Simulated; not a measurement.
## Support functions against plane waves on random rock-salt (K, Na, Li)Br solid solution

The script takes plane waves as the reference and tries several settings of the support functions.

Program: an electronic-structure code. Level of theory: Kohn-Sham DFT, PBE, PAW, plane waves and support functions. Results are calculated unless marked as measured.

## (1) Set-up

The cell holds 64 atoms: 11 Na, 32 Br, 11 Li and 10 K. Cell: a = 12.052 Å, b = 12.052 Å, c = 12.052 Å, α = 90.0°, β = 90.0°, γ = 90.0°. Rock-salt lattice (a = 6.026 A, set from the end members), 2 x 2 x 2 cells, metal sites filled at random with 10 K, 11 Na, 11 Li; minimised with a classical potential.

## (2) Script and output

The structure comes from a classical simulation and is read from a file. The cell is 12.0 Å or more across in its periodic directions, and the Γ point alone is taken as a first sampling. Occupations are fixed because a gap is expected. Plane waves come first and serve as the reference; failures are caught so that the loop goes on.

Contents of cell.xyz:

```xyz
64
Lattice="12.0520 0.0000 0.0000 0.0000 12.0520 0.0000 0.0000 0.0000 12.0520" Properties=species:S:1:pos:R:3 pbc="T T T"
Na    0.1615   11.9678    0.1615
Br    2.9570   11.6976   11.9428
Na   11.9835    2.9227    3.0806
Br    2.9431    2.8204    3.1579
Li    2.8875   12.0502    3.3032
Br    0.2066   12.0486    3.0178
K     2.9902    2.8978   11.9888
Br   11.8411    3.2408    0.2837
Li    0.2620    0.0071    5.7633
Br    3.0079   12.0207    6.0561
K    12.0481    3.4484    9.1119
Br    3.1865    3.2292    8.7859
Na    3.0171   12.0142    8.9602
Br    0.2238    0.2156    9.1757
Na    3.0859    2.9788    5.9820
Br    0.2780    2.8774    5.9037
Li   11.9193    6.0937    0.4139
Br    2.4875    6.1055   11.6123
Li    0.0846    9.2897    3.0599
Br    2.8574    9.2698    3.0507
K     2.8971    6.0467    2.7916
Br   11.7213    5.9630    3.1256
Li    2.8398    8.9025   11.7875
Br    0.1264    8.8651    0.3178
Na    0.2760    6.1017    5.7206
Br    3.0860    6.1018    6.0452
K    11.9723    9.0577    9.1398
Br    3.1684    9.0274    9.0189
Na    3.2472    6.1574    8.9120
Br   10.9566    6.2538    7.9683
Na    3.1064    9.0783    6.0518
Br    0.3324    9.2361    5.8555
K     6.2691   11.6885   12.0175
Br    9.4646   11.8089    0.2689
Na    6.0789    3.0078    3.0393
Br    8.9954    2.5537    2.9811
Li    9.5582   11.9098    3.0541
Br    5.5521    0.1582    2.9707
Na    9.0500    3.1436    0.2189
Br    6.2168    2.9382    0.0435
K     6.3368   11.9691    5.9926
Br    9.5706   11.9632    5.8684
Na    6.0136    3.1829    9.0298
Br    8.8257    3.3452    9.4109
K     9.0253    0.1093    9.1003
Br    5.7552    0.4303    9.0298
K     9.1307    3.0743    6.2028
Br    5.8887    3.1832    5.9510
Na    6.1648    5.8820   11.8274
Br    9.2153    6.2427    0.0832
K     6.0953    8.9736    3.0846
Br    9.3352    9.1649    3.0091
Li    9.0642    6.4513    2.7427
Br    6.1035    5.7746    2.4921
Li    9.4597    9.0102    0.2178
Br    5.5598    8.5632   11.9226
Li    5.8165    5.9825    6.3097
Br    8.3073    5.9855    5.2472
Li    5.9248    8.6708    9.1543
Br    8.6704    8.9660    9.5733
Li    8.7424    6.1518    9.4859
Br    6.0846    5.9682    9.0212
K     9.2273    8.8052    6.3604
Br    5.9507    8.7740    6.3544
```

Contents of linear_scaling.py:

```python
import time
import warnings
import numpy as np
from ase.io import read
import dft as az

warnings.simplefilter("ignore", az.DeckWarning)
atoms = read("cell.xyz")
print(atoms.get_chemical_formula(), "-", len(atoms), "atoms; cell", atoms.cell.cellpar().round(3))

base = (
    az.Crystal.from_ase(atoms)
    .calculation()
    .functional("pbe")
    .basis(450)
    .kpoints(1, 1, 1)
    .occupations("fixed")
    .forces()
    .band_table()
)
runs = {'plane waves': base}
for level in ['medium']:
    runs[level] = base.eigensolver('support_functions', accuracy=level)
for h in [0.28, 0.22, 0.18]:
    runs[f'h = {h} A'] = base.eigensolver('support_functions', accuracy='medium', spacing=h)

def gap_of(report):
    e = np.concatenate(report["eigenvalues_ev"]); f = np.concatenate(report["occupations"])
    f = f / f.max()  # a half-filled level counts on both sides, so the gap is then zero
    return e[f > 0.3].max(), e[f < 0.7].min()

rows = []
for name, calc in runs.items():
    start = time.time()
    try:
        r = calc.run(threads=4).report
    except az.DftError as error:
        print(name, 'failed:', str(error)[:110])
        continue
    homo, lumo = gap_of(r)
    rows.append((name, r['free_energy_ev'] / len(atoms), np.array(r['forces_ev_ang']), max(lumo - homo, 0), np.nan, r['n_iterations'], time.time() - start))
    print(name, f"F = {r['free_energy_ev']:.4f} eV, {r['n_iterations']} iterations, {time.time() - start:.0f} s", flush=True)

ref = rows[0]
scale = np.sqrt(np.mean(ref[2] ** 2))
print(f"r.m.s. force of the reference: {scale:.3f} eV/A")
print("       basis  dE (meV/atom)  dF rms (meV/A)  dF (%)  gap (eV)  iter  time (s)")
for name, e, f, gap, p, n, t in rows:
    df = np.sqrt(np.mean((f - ref[2]) ** 2))
    print(f"{str(name):>12s} {1000 * (e - ref[1]):14.2f} {1000 * df:15.2f} {100 * df / scale:7.2f} {gap:9.3f} {n:5d} {t:9.1f}")
```

The run is started by

```bash
$ python linear_scaling.py
```

The program printed:

```text
Br32K10Li11Na11 - 64 atoms; cell [12.052 12.052 12.052 90.    90.    90.   ]
plane waves F = -123142.1027 eV, 7 iterations, 12 s
medium F = -123142.1276 eV, 11 iterations, 65 s
RunWarning: the support functions' grid is too coarse for Na, Br, Li, K at this accuracy level, or its error can't be read off the file, so forces and energies can miss the level's bounds. Where that matters [...]
h = 0.28 A F = -123142.0977 eV, 11 iterations, 54 s
h = 0.22 A F = -123142.1275 eV, 11 iterations, 85 s
h = 0.18 A F = -123142.1282 eV, 11 iterations, 100 s
r.m.s. force of the reference: 0.154 eV/A
       basis  dE (meV/atom)  dF rms (meV/A)  dF (%)  gap (eV)  iter  time (s)
 plane waves           0.00            0.00    0.00     3.608     7      11.9
      medium          -0.39            0.83    0.54     3.607    11      65.2
  h = 0.28 A           0.08            1.89    1.22     3.607    11      53.6
  h = 0.22 A          -0.39            0.21    0.14     3.607    11      84.5
  h = 0.18 A          -0.40            0.11    0.07     3.607    11      99.5
```

Run time: 5.3 min. Hardware: 4 threads of Intel Xeon Platinum 8375C at 2.90GHz (Ice Lake), shared host; peak memory 5 GiB; 20 min of CPU time.

## (3) Results

```
reference run                           : plane waves, 12 s
r.m.s. force component of the reference : 0.154 eV/Å
largest r.m.s. force difference         : 1.89 meV/Å (spacing 0.28 Å)
smallest r.m.s. force difference        : 0.105 meV/Å (spacing 0.18 Å)
energy differences                      : -0.398 to 0.0780 meV/atom
```

The cheapest setting whose forces lie within 1 % of the reference is medium, at 5.5 times the reference's time. At 64 atoms, on a shared host, the support-function runs take 4.5 to 8.4 times as long as plane waves; they are meant for larger cells, which this script doesn't test, and these runs keep the full density matrix. Where the grid is fine enough, totals of the two bases differ a little, through their grids or the reference's own cutoff, so differences of energy should be taken within one basis. Notices that the program raised in these runs, those on memory apart (the script silences some of them): band table not solved further, support egg box force and symmetry auto disabled.

[Logs are printed without paths, hosts, clocks, repeated set-up lines and the standing remarks that a program may print on its own settings, such as how far it seeks lower states.]

[Hosts, paths, dates, database ids (printed as entryN), source tags and the programs' standing remarks are cut or masked in the printed files.]

[Scripts of this kind were picked in part by their result: those with far moves, changed bonds, near-zero gaps or large misses at database cells are mostly left out.]
